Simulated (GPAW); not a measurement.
# Polarising 2H-WSTe monolayer with a field along the normal

The dipole of the cell at several fields, atoms fixed. What does the strongest field give, and what length does the slope stand for?

How it was computed: GPAW 26.7.0, plane waves (400 eV), PAW setups, PBE, 9×9 mesh, a dipole layer in the vacuum; geometry relaxed without an applied field with GPAW. The cell's area is 9.79 Å², and e/ε0 = 180.95 V Å.

The runs, one held back:

```
field (V/Å)  dipole (e Å)
       −0.2       −0.1375
       −0.1       −0.1067
      −0.05       −0.0913
       0.05       −0.0605
        0.1       −0.0451
        0.2       −0.0142
        0.3             ?
```

Q: What is the dipole at 0.3 V/Å?

**Working.** A line through the 6 points has the slope α = 0.308 e Å per V/Å and the intercept p₀ = −0.0759 e Å (r.m.s. residual 2.7e−05). At 0.3 V/Å it gives p = −0.0759 + 0.308 × 0.3 = 0.0166 e Å; the run gives 0.0167 e Å, so the response stays linear to 0.1 % of the induced part. Dividing by ε0 and the area: α/(ε0 A) = 0.308 × 180.95 / 9.79 = 5.70 Å, against 3.39 Å between the outer nuclei. For a gapped layer this length is t(1 − 1/ε), so it fixes ε only once a thickness t is chosen.

**Limits.** This is the electronic response alone; ions that move would add to it in polar layers. No run was spin-polarised, so magnetic states weren't tested. Spin-orbit coupling is left out, which matters for the heavier atoms here. Layers with unlike faces were relaxed with their cell in a fully periodic cell without the dipole layer, so their atoms felt a small spurious field.

Wall times in the study that this comes from, which may hold more runs than are used here (GPAW, PBE, TeWS, 3 atoms, k-mesh 9×9), all on 1 thread of AMD EPYC 9R14 (Zen 4), shared host:

| run | cutoff | runs | wall time |
| --- | --- | --- | --- |
| relaxation | 600 eV | 1 | 1.7 min |
| whole script | 400 eV | 8 | 9.7 to 29 s each |

[Logs are printed without paths, hosts, clocks, repeated set-up lines and the standing remarks that a program may print on its own settings, such as how far it seeks lower states.]
